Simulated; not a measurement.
# CO on W(100): change of the work function, part 2 of 5

How does CO on the hollow site change the work function of W(100) as the layer fills?

Plane-wave DFT, r2SCAN, built-in PAW (the session's first sound run).

So far, work function, upper face (eV): step 2 (the clean slab) 4.10.

### 3. The covered slab, k-mesh 5×5×1, coverage 0.25 ML

System of this step: W20CO (CO/W(100)). The cell holds 22 atoms: 20 W, 1 C and 1 O. Cell: a = 6.320 Å, b = 6.320 Å, c = 26.152 Å, α = 90.0°, β = 90.0°, γ = 90.0°. Vacuum lies along c.

The clean slab as it ended is repeated in the plane and the adsorbate is set on one face; the cell's size fixes the coverage, and the k-mesh shrinks with it to keep the sampling density about even. Adsorbate and upper layers relax, since the dipole depends on the height.

Contents of input.yaml:

```yaml
crystal:
  lattice:
    - [6.32, 0.0, 0.0]
    - [0.0, 6.32, 0.0]
    - [0.0, 0.0, 26.1517419168]
  atoms:
    - { symbol: W, position: [0.0, 0.0, 0.3441453357] }
    - { symbol: W, position: [0.25, 0.25, 0.4045619612] }
    - { symbol: W, position: [0.0, 0.0, 0.4640761515] }
    - { symbol: W, position: [0.25, 0.25, 0.5266866675] }
    - { symbol: W, position: [0.0, 0.0, 0.5801613489] }
    - { symbol: W, position: [0.0, 0.5, 0.3441453357] }
    - { symbol: W, position: [0.25, 0.75, 0.4045619612] }
    - { symbol: W, position: [0.0, 0.5, 0.4640761515] }
    - { symbol: W, position: [0.25, 0.75, 0.5266866675] }
    - { symbol: W, position: [0.0, 0.5, 0.5801613489] }
    - { symbol: W, position: [0.5, 0.0, 0.3441453357] }
    - { symbol: W, position: [0.75, 0.25, 0.4045619612] }
    - { symbol: W, position: [0.5, 0.0, 0.4640761515] }
    - { symbol: W, position: [0.75, 0.25, 0.5266866675] }
    - { symbol: W, position: [0.5, 0.0, 0.5801613489] }
    - { symbol: W, position: [0.5, 0.5, 0.3441453357] }
    - { symbol: W, position: [0.75, 0.75, 0.4045619612] }
    - { symbol: W, position: [0.5, 0.5, 0.4640761515] }
    - { symbol: W, position: [0.75, 0.75, 0.5266866675] }
    - { symbol: W, position: [0.5, 0.5, 0.5801613489] }
    - { symbol: C, position: [0.25, 0.25, 0.6114981544] }
    - { symbol: O, position: [0.25, 0.25, 0.6558546643] }
kpoints:
  mp_grid: { grid: [5, 5, 1] }
hamiltonian:
  xc: r2scan
scf:
  occupations: { method: fermi_dirac, width: 0.1 }
  convergence: { dr2_threshold: 1.0e-08 }
efield:
  axis: 3
  dipole_correction: true
  ramp_position: 0.97
  ramp_width: 0.06
relax:
  f_tol: 0.02
  max_steps: 60
  constraints: [{ sites: [0, 1, 5, 6, 10, 11, 15, 16] }]
output:
  bader: true
  dos: { projected: true, e_range: [-8, 4] }
  write_potential: true
  write_density: true
  volumetric_format: npy
  elf: true
```

Command:

```
dft run input.yaml --threads 4 --pin off --max-ram 12288MiB --backend cpu --events-out ev --progress --plain --runs-dir out
```

Numbers of over 12 decimals in the logs are rounded to 6 here.

The log of the run:

```text
[...]
Crystal: 22 atoms, lattice volume = 1044.563 Å³
Basis set: ecut = 500 eV, 26579 PW (Γ), exchange–correlation on 192×192×768 points (64 copies of the dense FFT grid, shifted against one another)
Bands: 174, of which v1, the nominal top of the filled ones, is band 145 counted from 1 (144 counted from 0)
Symmetry: 8 space group operations
[...]
k-points: 6 of 25
[...]
SCF iter   1: F=—  HF=-208743.688990 eV  |F-HF|=—  |Δ(HF+E_count)|=         —  Δρ=9.05e-3  dr2=7.15e0  dr2_τ=1.31e0  ethr=1.77e-3  p=-0.165 e·Å  D=-2.85e-2 V/Å  ΔV_dip=0.75 eV  dr2_dipole=1.49e0  V_vac-E_F(+/−)=5.18/4.43 eV  ⟨swp⟩=10.3  Hψ=5626  notcnv=0
[...]
SCF iter  12: F=-208743.629205 eV  HF=-208743.629205 eV  |F-HF|=4.95e-10  |Δ(HF+E_count)|=   1.36e-8  Δρ=4.66e-7  dr2=6.87e-9  dr2_τ=3.98e-10  ethr=3.45e-12  p=-0.079 e·Å  D=-1.37e-2 V/Å  ΔV_dip=0.36 eV  dr2_dipole=6.64e-10  V_vac-E_F(+/−)=4.59/4.24 eV  ⟨swp⟩=11.8  Hψ=7848  notcnv=0
SCF 1 converged in 12 iterations: F = -208743.629205 eV  dr2 = 6.87e-9
[...]
relax step   1: F+E_penalty+E_count = -208743.62920473 eV  Δ(F+E_penalty+E_count) = +0.000e0 eV  max|allowed force component| = 7.076e0 eV/Å  Δτ_max = 0.0000 Å  (12 SCF iters, accepted)
[...]
SCF iter  11: F=-208743.901947 eV  HF=-208743.901947 eV  |F-HF|=1.83e-9  |Δ(HF+E_count)|=   1.51e-8  Δρ=3.85e-7  dr2=4.15e-9  dr2_τ=4.99e-10  ethr=3.45e-12  p=-0.120 e·Å  D=-2.08e-2 V/Å  ΔV_dip=0.54 eV  dr2_dipole=4.77e-10  V_vac-E_F(+/−)=4.78/4.23 eV  ⟨swp⟩=12.3  Hψ=8035  notcnv=0
SCF 2 converged in 11 iterations: F = -208743.901947 eV  dr2 = 4.15e-9
[...]
relax step   2: F+E_penalty+E_count = -208743.90194689 eV  Δ(F+E_penalty+E_count) = -2.727e-1 eV  max|allowed force component| = 2.731e0 eV/Å  Δτ_max = 0.0706 Å  (11 SCF iters, accepted)
SCF iter   1: F=—  HF=-208743.724910 eV  |F-HF|=—  |Δ(HF+E_count)|=         —  Δρ=2.65e-3  dr2=1.68e-1  dr2_τ=9.97e-1  ethr=6.67e-4  p=-0.120 e·Å  D=-2.08e-2 V/Å  ΔV_dip=0.54 eV  dr2_dipole=5.39e-3  V_vac-E_F(+/−)=4.78/4.23 eV  ⟨swp⟩=3.5  Hψ=1945  notcnv=0
[...]
SCF iter  10: F=-208744.010665 eV  HF=-208744.010665 eV  |F-HF|=3.67e-9  |Δ(HF+E_count)|=   3.57e-8  Δρ=5.32e-7  dr2=4.66e-9  dr2_τ=8.66e-10  ethr=3.45e-12  p=-0.143 e·Å  D=-2.47e-2 V/Å  ΔV_dip=0.65 eV  dr2_dipole=1.24e-10  V_vac-E_F(+/−)=4.88/4.23 eV  ⟨swp⟩=13.7  Hψ=8441  notcnv=0
SCF 3 converged in 10 iterations: F = -208744.010665 eV  dr2 = 4.66e-9
relax step   3: F+E_penalty+E_count = -208744.01066524 eV  Δ(F+E_penalty+E_count) = -1.087e-1 eV  max|allowed force component| = 7.028e-1 eV/Å  Δτ_max = 0.0348 Å  (10 SCF iters, accepted)
[... from here on, the SCF cycles and remarks between the steps are left out ...]
relax step   4: F+E_penalty+E_count = -208744.02893560 eV  Δ(F+E_penalty+E_count) = -1.827e-2 eV  max|allowed force component| = 1.794e-1 eV/Å  Δτ_max = 0.0140 Å  (9 SCF iters, accepted)
relax step   5: F+E_penalty+E_count = -208744.05108614 eV  Δ(F+E_penalty+E_count) = -2.215e-2 eV  max|allowed force component| = 3.104e-1 eV/Å  Δτ_max = 0.0723 Å  (10 SCF iters, accepted)
relax step   6: F+E_penalty+E_count = -208744.05609236 eV  Δ(F+E_penalty+E_count) = -5.006e-3 eV  max|allowed force component| = 3.725e-1 eV/Å  Δτ_max = 0.0176 Å  (9 SCF iters, accepted)
relax step   7: F+E_penalty+E_count = -208744.07409968 eV  Δ(F+E_penalty+E_count) = -1.801e-2 eV  max|allowed force component| = 4.797e-1 eV/Å  Δτ_max = 0.0439 Å  (10 SCF iters, accepted)
relax step   8: F+E_penalty+E_count = -208744.08045871 eV  Δ(F+E_penalty+E_count) = -6.359e-3 eV  max|allowed force component| = 6.075e-1 eV/Å  Δτ_max = 0.0928 Å  (11 SCF iters, accepted)
relax step   9: F+E_penalty+E_count = -208744.10019870 eV  Δ(F+E_penalty+E_count) = -1.974e-2 eV  max|allowed force component| = 1.186e-1 eV/Å  Δτ_max = 0.0306 Å  (10 SCF iters, accepted)
relax step  10: F+E_penalty+E_count = -208744.10443641 eV  Δ(F+E_penalty+E_count) = -4.238e-3 eV  max|allowed force component| = 6.705e-2 eV/Å  Δτ_max = 0.0416 Å  (10 SCF iters, accepted)
relax step  11: F+E_penalty+E_count = -208744.10484034 eV  Δ(F+E_penalty+E_count) = -4.039e-4 eV  max|allowed force component| = 8.369e-2 eV/Å  Δτ_max = 0.0251 Å  (9 SCF iters, accepted)
SCF iter   1: F=—  HF=-208744.096820 eV  |F-HF|=—  |Δ(HF+E_count)|=         —  Δρ=5.40e-4  dr2=1.09e-2  dr2_τ=2.60e-2  ethr=1.55e-5  p=-0.189 e·Å  D=-3.28e-2 V/Å  ΔV_dip=0.86 eV  dr2_dipole=2.28e-3  V_vac-E_F(+/−)=5.07/4.21 eV  ⟨swp⟩=2.3  Hψ=1708  notcnv=0
[...]
SCF iter   8: F=-208744.105233 eV  HF=-208744.105233 eV  |F-HF|=4.37e-10  |Δ(HF+E_count)|=   2.17e-8  Δρ=5.23e-7  dr2=8.61e-9  dr2_τ=9.01e-10  ethr=3.45e-12  p=-0.186 e·Å  D=-3.22e-2 V/Å  ΔV_dip=0.84 eV  dr2_dipole=3.44e-10  V_vac-E_F(+/−)=5.06/4.22 eV  ⟨swp⟩=12.5  Hψ=8188  notcnv=0
SCF 12 converged in 8 iterations: F = -208744.105233 eV  dr2 = 8.61e-9
relax step  12: F+E_penalty+E_count = -208744.10523300 eV  Δ(F+E_penalty+E_count) = -3.927e-4 eV  max|allowed force component| = 1.569e-2 eV/Å  Δτ_max = 0.0086 Å  (8 SCF iters, accepted)
NSCF: frozen V_eff on 6 k-points
[...]
SCF iter   2: F=-208744.105233 eV  HF=-208744.105233 eV  |F-HF|=5.41e-9  |Δ(HF+E_count)|=   3.96e-9  Δρ=4.88e-7  dr2=9.83e-9  dr2_τ=6.59e-10  ethr=2.97e-12  p=-0.186 e·Å  D=-3.22e-2 V/Å  ΔV_dip=0.84 eV  dr2_dipole=8.42e-12  V_vac-E_F(+/−)=5.06/4.22 eV  ⟨swp⟩=11.0  Hψ=7436  notcnv=0
SCF 13 converged in 2 iterations: F = -208744.105233 eV  dr2 = 9.83e-9
[...]
SCF converged after 2 iterations
Free energy (F): -208744.105233 eV
[...]
Internal energy: -208743.460343 eV  (E = F + TS)
E sigma→0 (E₀):  -208743.782788 eV
Entropy (-TS):   -0.644890 eV (-29.313 meV/atom)
Fermi energy:    3.843815 eV
Dipole field:    D = -0.032230 V/Å  (p = -0.186054 e·Å, saw-weighted, corrected)
Work function:   Φ+ = 5.0582 eV   Φ− = 4.2153 eV
[...]
--- Forces (eV/Å), atoms counted from 1 ---
  atom   1  W      0.07811605     0.07811605     1.65239577
  atom   2  W     -0.00000000    -0.00000000    -1.84218396
  atom   3  W      0.00706049     0.00706049     0.00117834
  atom   4  W     -0.00000000     0.00000000    -0.00205569
  atom   5  W      0.00464150     0.00464150    -0.00086459
  atom   6  W      0.07811605    -0.07811605     1.65239577
  atom   7  W     -0.00000000    -0.00000000    -1.50310792
  atom   8  W      0.00706049    -0.00706049     0.00117834
  atom   9  W      0.00000000    -0.00000000    -0.00659591
  atom  10  W      0.00464150    -0.00464150    -0.00086459
  atom  11  W     -0.07811605     0.07811605     1.65239577
  atom  12  W     -0.00000000     0.00000000    -1.50310792
  atom  13  W     -0.00706049     0.00706049     0.00117834
  atom  14  W     -0.00000000    -0.00000000    -0.00659591
  atom  15  W     -0.00464150     0.00464150    -0.00086459
  atom  16  W     -0.07811605    -0.07811605     1.65239577
  atom  17  W     -0.00000000     0.00000000    -1.72795476
  atom  18  W     -0.00706049    -0.00706049     0.00117834
  atom  19  W     -0.00000000     0.00000000    -0.01570643
  atom  20  W     -0.00464150    -0.00464150    -0.00086459
  atom  21  C     -0.00000000     0.00000000    -0.01318402
  atom  22  O      0.00000000     0.00000000     0.00970843
  max |Σ_I F_I| component: 5.39e-5 eV/Å
--- Band table (eV; the first three rows and the last of 6) ---
  k-point 0: bands = [... 141 lower, 3.6242, 3.6264, 3.8534, 3.8534, 4.0127, 4.0288, 4.0639, 4.4575, ... 25 higher]
  k-point 1: bands = [... 141 lower, 3.6483, 3.7124, 3.7771, 3.8892, 4.0334, 4.0994, 4.3727, 4.4676, ... 25 higher]
  k-point 2: bands = [... 141 lower, 3.3318, 3.4833, 3.8546, 3.9213, 4.0638, 4.2202, 4.3227, 4.3338, ... 25 higher]
  k-point 5: bands = [... 141 lower, 3.5138, 3.5469, 3.5995, 3.6214, 3.6458, 3.7901, 3.8845, 3.9228, ... 25 higher]
--- Relaxed structure (12 steps of the walk, 12 accepted, 0 SCFs on fresh bases) ---
  F+E_penalty+E_count = -208744.10523300 eV   max|allowed force component| = 1.569e-2 eV/Å
  atoms:
    - { symbol: W, position: [0.0, 0.0, 0.3441453357] }
    - { symbol: W, position: [0.250000, 0.250000, 0.4045619612] }
    - { symbol: W, position: [-0.00309624, -0.00309624, 0.464441] }
    - { symbol: W, position: [0.250000, 0.250000, 0.521627] }
    - { symbol: W, position: [0.018016, 0.018016, 0.582377] }
    - { symbol: W, position: [0.0, 0.500000, 0.3441453357] }
    - { symbol: W, position: [0.250000, 0.75, 0.4045619612] }
    - { symbol: W, position: [-0.00309624, 0.503096, 0.464441] }
    - { symbol: W, position: [0.250000, 0.75, 0.527279] }
    - { symbol: W, position: [0.018016, 0.481984, 0.582377] }
    - { symbol: W, position: [0.500000, 0.0, 0.3441453357] }
    - { symbol: W, position: [0.75, 0.250000, 0.4045619612] }
    - { symbol: W, position: [0.503096, -0.00309624, 0.464441] }
    - { symbol: W, position: [0.75, 0.250000, 0.527279] }
    - { symbol: W, position: [0.481984, 0.018016, 0.582377] }
    - { symbol: W, position: [0.500000, 0.500000, 0.3441453357] }
    - { symbol: W, position: [0.75, 0.75, 0.4045619612] }
    - { symbol: W, position: [0.503096, 0.503096, 0.464441] }
    - { symbol: W, position: [0.75, 0.75, 0.527984] }
    - { symbol: W, position: [0.481984, 0.481984, 0.582377] }
    - { symbol: C, position: [0.250000, 0.250000, 0.616127] }
    - { symbol: O, position: [0.250000, 0.250000, 0.664601] }
--- Bader charges: 22 sites ---
  site symbol  charge [e]  shift [e]
     0      W     -0.1068     0.0000
     1      W      0.0948     0.0000
     2      W      0.0689     0.0000
     3      W      0.2664     0.0001
     4      W      0.1813     0.0005
     5      W     -0.1068     0.0000
     6      W      0.0700     0.0000
     7      W      0.0689     0.0000
     8      W      0.0796     0.0000
     9      W      0.1813     0.0005
    10      W     -0.1068     0.0000
    11      W      0.0700     0.0000
    12      W      0.0689     0.0000
    13      W      0.0796     0.0000
    14      W      0.1813     0.0005
    15      W     -0.1068     0.0000
    16      W      0.0941     0.0000
    17      W      0.0690     0.0000
    18      W     -0.0662     0.0000
    19      W      0.1813     0.0005
    20      C     -0.1527     0.0012
    21      O     -1.1092     0.0033
  estimated error of the sums over rays = 1.0e-3 e
```

Elapsed: 18 min, on 4 threads of Arm Neoverse V1, shared host; peak memory 6.3 GiB; 72 min of CPU time.

The steps of the relaxation:

```csv
step,energy less that of the first step (eV),largest force component (eV/Å)
1,0.0000,7.0762
2,-0.2727,2.7315
3,-0.3815,0.7028
4,-0.3997,0.1794
5,-0.4219,0.3104
6,-0.4269,0.3725
7,-0.4449,0.4797
8,-0.4513,0.6075
9,-0.4710,0.1186
10,-0.4752,0.0670
11,-0.4756,0.0837
12,-0.4760,0.0157
```

The run keeps the 8 symmetry operations that it works with, so distortions that break them were not tested.

The atoms that moved most (Å):

```
atom      dx      dy      dz  length
 O22   0.000   0.000   0.229   0.229
 W20  -0.114  -0.114   0.058   0.171
 W10   0.114  -0.114   0.058   0.171
 W15  -0.114   0.114   0.058   0.171
  W5   0.114   0.114   0.058   0.171
  W4   0.000   0.000  -0.132   0.132
 C21   0.000   0.000   0.121   0.121
 W19   0.000   0.000   0.034   0.034
```

Final coordinates:

```xyz
22
Lattice="6.3200 0.0000 0.0000 0.0000 6.3200 0.0000 0.0000 0.0000 26.1517" Properties=species:S:1:pos:R:3
W     0.0000    0.0000    9.0000
W     1.5800    1.5800   10.5800
W    -0.0196   -0.0196   12.1459
W     1.5800    1.5800   13.6415
W     0.1139    0.1139   15.2302
W     0.0000    3.1600    9.0000
W     1.5800    4.7400   10.5800
W    -0.0196    3.1796   12.1459
W     1.5800    4.7400   13.7893
W     0.1139    3.0461   15.2302
W     3.1600    0.0000    9.0000
W     4.7400    1.5800   10.5800
W     3.1796   -0.0196   12.1459
W     4.7400    1.5800   13.7893
W     3.0461    0.1139   15.2302
W     3.1600    3.1600    9.0000
W     4.7400    4.7400   10.5800
W     3.1796    3.1796   12.1459
W     4.7400    4.7400   13.8077
W     3.0461    3.0461   15.2302
C     1.5800    1.5800   16.1128
O     1.5800    1.5800   17.3805
```

This step gave:

* energy at zero smearing: -208743.7828 eV
* work function, upper face: 5.058 eV
* work function, lower face: 4.215 eV
* dipole along the normal: -0.1861 e·Å
* step between the vacuum levels: 0.8429 eV

Running mean over 1.58 Å of the planar mean; the ramp of the sawtooth is left out. Table of electron's electrostatic potential energy less the Fermi level by z:

| z (Å) | electron's electrostatic potential energy less the Fermi level (eV) |
| --- | --- |
| 3 | 4.22 |
| 4 | 4.21 |
| 5 | 4.21 |
| 6 | 4.12 |
| 7 | 3.38 |
| 8 | -2.52 |
| 9 | -11.1 |
| 10 | -12.2 |
| 11 | -12.6 |
| 12 | -12.6 |
| 13 | -12.2 |
| 14 | -13.0 |
| 15 | -12.8 |
| 16 | -6.39 |
| 17 | 1.60 |
| 18 | 4.04 |
| 19 | 5.02 |
| 20 | 5.06 |
| 21 | 5.06 |
| 22 | 5.06 |
| 23 | 5.06 |

The density of states has structure finer than the step of the table below, so its rows give means over 0.5 eV, whole bins alone (the curve runs from -8 to 1.98 eV). Peaks (eV: height): -4.42: 33.8, -4.12: 39.5, -3.10: 46.5, -2.68: 35.0, -2.56: 51.8, 1.02: 34.1, 1.65: 35.9.

Density of states against energy, zero at the Fermi level; means over each step:

```csv
energy (eV),density of states (states/eV a cell)
-7.5,3.08
-7.0,10.5
-6.5,5.94
-6.0,9.06
-5.5,11.8
-5.0,12.0
-4.5,17.8
-4.0,22.8
-3.5,15.5
-3.0,21.4
-2.5,26.6
-2.0,24.0
-1.5,22.5
-1.0,15.6
-0.5,19.0
0.0,19.4
0.5,14.1
1.0,17.1
1.5,20.0
```

Projected DOS per atom over height of the atomic layer and energy from the Fermi level. Layers: W4 W4 W4 W4 W4 C O from below.

Ten even steps from '0' (0.01 states/eV) to '9' (3.57 states/eV), each cell a mean:
```
4333300
3121100
3121200
2010300
6010201
5111200
2101301
3222302
3232301
3332300
3333200
2434200
0212100
2334302
2221100
0222000
0121000
0111000
0001011
0000189
0000012
0000000
```
Columns: height of the atomic layer (Å) from 9 to 17.4 (not evenly spaced); rows upwards: energy from the Fermi level (eV) from -7.96 to 1.95.

ELF in the ca plane at fractional y = 0.250, with atoms of W and C and O within 0.2 Å of it. It is the smooth field of the valence electrons, not physical close to the nuclei.

Ten even steps from '0' (0.00) to '9' (0.84), each cell a mean:
```
55553234555543235655542000000000000000000000
55532333455432333566542100000000000000000000
55337775345347774355542100000000000000000000
44247256234156256135542100000000000000000000
44247356234156366135542100000000000000000000
55336775345347774355542100000000000000000000
55532223455432223566542100000000000000000000
55553234555553235655542000000000000000000000
45554345555554356545541012100000000000000000
55542123555532124545752356520000000000000000
55434554355345543358975799841000000000000000
54247576244267573258648889962000000000000000
53147146233263174157229759962000000000000000
54247676244267673258648889962000000000000000
55434553355345543357975799841000000000000000
55542123555532134545652256520000000000000000
45554345555554456545541011100000000000000000
```
Columns run along c (16.0 Å, from fractional 0.33 to 0.95 of the cell), rows up along a (6.3 Å). Atoms in or near the plane, at fractional coordinates: W at (0.40, 0.25), W at (0.52, 0.25), W at (0.40, 0.75), W at (0.53, 0.75), C at (0.62, 0.25), O at (0.66, 0.25).

Valence density in the ca plane at fractional y = 0.250, with atoms of W and C and O within 0.2 Å of it. It is the smooth field of the valence electrons, not physical close to the nuclei.

Values in e/Å³, 9 rows by 16 columns, each cell a mean:
```
0.2 0.4 0.5 0.3 0.3 0.5 0.3 0.2 0.0 0.0 0.0 0.0 0.0 0.0 0.0 0.0
0.2 2.3 3.0 0.3 1.5 3.7 0.5 0.1 0.0 0.0 0.0 0.0 0.0 0.0 0.0 0.0
0.2 2.7 3.5 0.3 1.8 4.2 0.5 0.1 0.0 0.0 0.0 0.0 0.0 0.0 0.0 0.0
0.2 0.6 0.8 0.3 0.5 0.9 0.4 0.1 0.0 0.0 0.0 0.0 0.0 0.0 0.0 0.0
0.2 0.3 0.3 0.3 0.3 0.3 0.3 0.2 0.1 0.0 0.0 0.0 0.0 0.0 0.0 0.0
0.2 1.1 1.5 0.3 1.0 1.6 0.4 0.7 0.9 0.5 0.0 0.0 0.0 0.0 0.0 0.0
0.2 3.0 3.8 0.4 2.7 4.1 0.5 1.5 4.1 2.5 0.0 0.0 0.0 0.0 0.0 0.0
0.2 1.6 2.2 0.3 1.4 2.4 0.4 0.9 1.4 0.8 0.0 0.0 0.0 0.0 0.0 0.0
0.2 0.3 0.3 0.3 0.3 0.3 0.4 0.3 0.1 0.0 0.0 0.0 0.0 0.0 0.0 0.0
```
Columns run along c (16.0 Å, from fractional 0.33 to 0.95 of the cell), rows up along a (6.3 Å). Atoms in or near the plane, at fractional coordinates: W at (0.40, 0.25), W at (0.52, 0.25), W at (0.40, 0.75), W at (0.53, 0.75), C at (0.62, 0.25), O at (0.66, 0.25).

Electrostatic potential energy in the ca plane at fractional y = 0.250, with atoms of W and C and O within 0.2 Å of it. With pseudopotentials it is smooth inside the atoms' cores, unlike the true potential.

Values in eV, 9 rows by 16 columns, each cell a mean:
```
  5  -1  -4   4   1  -6   3   6   8   9   9   9   9   9   9   9
  6 -31 -40   2 -20 -48  -3   8   8   8   9   9   9   9   9   9
  6 -36 -46   1 -24 -53  -5   8   8   8   9   9   9   9   9   9
  5  -6 -10   4  -2 -13   3   6   8   8   9   9   9   9   9   9
  5   4   3   5   4   3   3   5   7   9   9   9   9   9   9   9
  6 -14 -21   3 -13 -23   1  -6  -2   5   9   9   9   9   9   9
  6 -40 -50  -1 -36 -52  -5 -48 -40 -15   9   9   9   9   9   9
  6 -22 -30   2 -19 -33   0 -15 -10   1   9   9   9   9   9   9
  5   3   1   5   3   1   3   4   7   9   9   9   9   9   9   9
```
Columns run along c (16.0 Å, from fractional 0.33 to 0.95 of the cell; values clipped at the 3rd and 97th percentile), rows up along a (6.3 Å). Atoms in or near the plane, at fractional coordinates: W at (0.40, 0.25), W at (0.52, 0.25), W at (0.40, 0.75), W at (0.53, 0.75), C at (0.62, 0.25), O at (0.66, 0.25).

The relaxation took 12 steps and lowered the energy by 0.48 eV; the largest force on the free atoms ends at 0.016 eV/Å.

By hand: a sheet of dipoles makes a step −p/(ε₀A) in the electron's potential. With e/ε₀ = 180.95 V·Å, p = -0.1861 e·Å and A = 39.94 Å², that is −180.95 × (-0.1861) / 39.94 = +0.843 eV, and the two vacuum levels of the run differ by +0.843 eV.

The covered face has 5.06 eV, +0.96 eV against the clean one; the bare back face has moved by -0.01 eV, a measure of how thin the slab is.

(Continued in part 3 of 5.)

[Logs are printed without paths, hosts, clocks, repeated set-up lines and the standing remarks that a program may print on its own settings, such as how far it seeks lower states.]

[Hosts, paths, dates, database ids (printed as entryN), source tags and the programs' standing remarks are cut or masked in the printed files.]

[Maps of the electrostatic potential energy from the program leave out the sawtooth potential of an applied field or a dipole correction, so their vacuum need not be flat; planar profiles and work functions include it.]

[The density of states shown here was stored with 400 of the rows of the run's finer table, so its peaks can read low, often by over a quarter, or be missed, and its means over a window can be off by a tenth or more.]
